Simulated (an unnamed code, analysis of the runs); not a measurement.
## linear Ca-P chain: one bond drawn out

Wanted: the passage from contact to tunnelling in a linear Ca-P chain.

Method: DFT PBE, plane waves, PAW; relaxation of a chain's period, in the first sound run; inputs show where later runs differ, in the unnamed code.

### 1. The starting structure

The cell holds 2 atoms: 1 Ca and 1 P. Its edges and angles: a = 7.500 Å, b = 7.500 Å, c = 5.490 Å, α = 90.0°, β = 90.0°, γ = 90.0°. Vacuum lies along a and b. The structure's axis is c.

### 2. The relaxed wire

Band widths follow the bond lengths, so the chain is relaxed first. The atoms and the third cell vector are free; the box across stays fixed as vacuum. Moments are seeded so that a magnetic state can form if it lies lower. A Fermi-Dirac smearing is set since the result may be a metal. The pressure printed is a third of the stress's trace over the whole box, vacuum included; only the stress along the axis is relaxed.

input.yaml

```yaml
crystal:
  lattice:
    - [7.5, 0.0, 0.0]
    - [0.0, 7.5, 0.0]
    - [0.0, 0.0, 5.4902]
  atoms:
    - { symbol: Ca, position: [0.5, 0.5, 0.0], spin: 0.5 }
    - { symbol: P, position: [0.5, 0.5, 0.5] }
magnetization:
  spin_polarized: true
kpoints:
  mp_grid: { grid: [1, 1, 15] }
scf:
  occupations: { method: fermi_dirac, width: 0.05 }
hamiltonian:
  xc: pbe
relax:
  cell: { fix: [a, b, alpha, beta, gamma] }
  max_steps: 60
```

Run with:

```console
> dft run input.yaml --threads 4 --pin off --max-ram 8192MiB --backend cpu --events-out ev --progress --plain --runs-dir out
```

Then come: the perfect wire; transmission, stretch of the bond -0.2 Å; the open system, stretch of the bond 0.3 Å; landauer integrals; transmission, stretch of the bond 0.7 Å; transmission, stretch of the bond 1.2 Å; the open system, stretch of the bond 1.8 Å; transmission, stretch of the bond 2.5 Å; transmission, stretch of the bond 3.3 Å; transmission between the leads, stretch of the bond 4.2 Å; comparing the runs; the trend; A repeat with changed settings; A varied input. Settings of the main run: stretch of the bond -0.2 Å, cutoff 420 eV, 1×1×4 k-mesh, smearing width 0.05 eV, collinear spin, starting moments 0 0.47 0 0.47 0 0.47 0 0.47 0 0.47 0 0.47 μB.

In doubt: warnings of the run leave room for a lower electronic state (unnamed code), so energies may not be the lowest and differences between runs may mislead.

Q: Predict the conductance, bond stretched by -0.2 Å; conductance, bond stretched by 4.2 Å; and mean slope of −ln G over the 4 widest gaps.

The conductance falls from 0.929 G₀ to 0.00111 G₀ as the bond goes from -0.2 to 4.2 Å of stretch. The fit over the 4 widest gaps begins near contact or bends, so its slope of 1.41 per Å is a mean and no vacuum decay constant. The other bonds were kept at the relaxed length, so the jump to contact of a real chain is absent.

```
conductance, bond stretched by -0.2 Å      : 0.929 G₀
conductance, bond stretched by 0.3 Å       : 0.867 G₀
conductance, bond stretched by 0.7 Å       : 0.504 G₀
conductance, bond stretched by 1.2 Å       : 0.175 G₀
conductance, bond stretched by 1.8 Å       : 0.0369 G₀
conductance, bond stretched by 2.5 Å       : 0.00656 G₀
conductance, bond stretched by 3.3 Å       : 0.00258 G₀
conductance, bond stretched by 4.2 Å       : 0.00111 G₀
mean slope of −ln G over the 4 widest gaps : 1.41 per Å, one decade in 1.63 Å
```

Transport is coherent and elastic here: the atoms are frozen, so scattering by vibrations plays no part. No search over magnetic orders was made; another may lie lower. In 7 runs the program finds the step of the lead's Hamiltonian too large, so longer leads may change the transmission. One term of the program's error estimate for a conductance, of a junction or of the perfect wire, reaches 314 % in this session.

Wall times in the study that this comes from, which may hold more runs than are used here (unnamed code, CaP), all on 4 threads of Arm Neoverse V2, shared host:

| run | level | atoms | k-mesh | cutoff | runs | wall time |
| --- | --- | --- | --- | --- | --- | --- |
| cell relaxation | PBE, spin-polarised | 2 | 1×1×15 | 420 eV | 1 | 4.9 s |
| SCF and transmission | PBE, spin-polarised | 2 | 1×1×15 | 420 eV | 1 | 58 s |
| SCF, transmission and DOS | PBE, spin-polarised | 12 | 1×1×4 | 420 eV | 8 | 5.2 to 7.6 min each |
| SCF, transmission and DOS (ended with an error) | – | 12 | 1×1×4 | – | 1 | 0.02 s |
| SCF, transmission and DOS (altered settings) | PBE, spin-polarised | 12 | 1×1×4 | 420 eV | 1 | 1.7 min |

[Logs are printed without paths, hosts, clocks, repeated set-up lines and the standing remarks that a program may print on its own settings, such as how far it seeks lower states.]

[Hosts, paths, dates, database ids (printed as entryN), source tags and the programs' standing remarks are cut or masked in the printed files.]
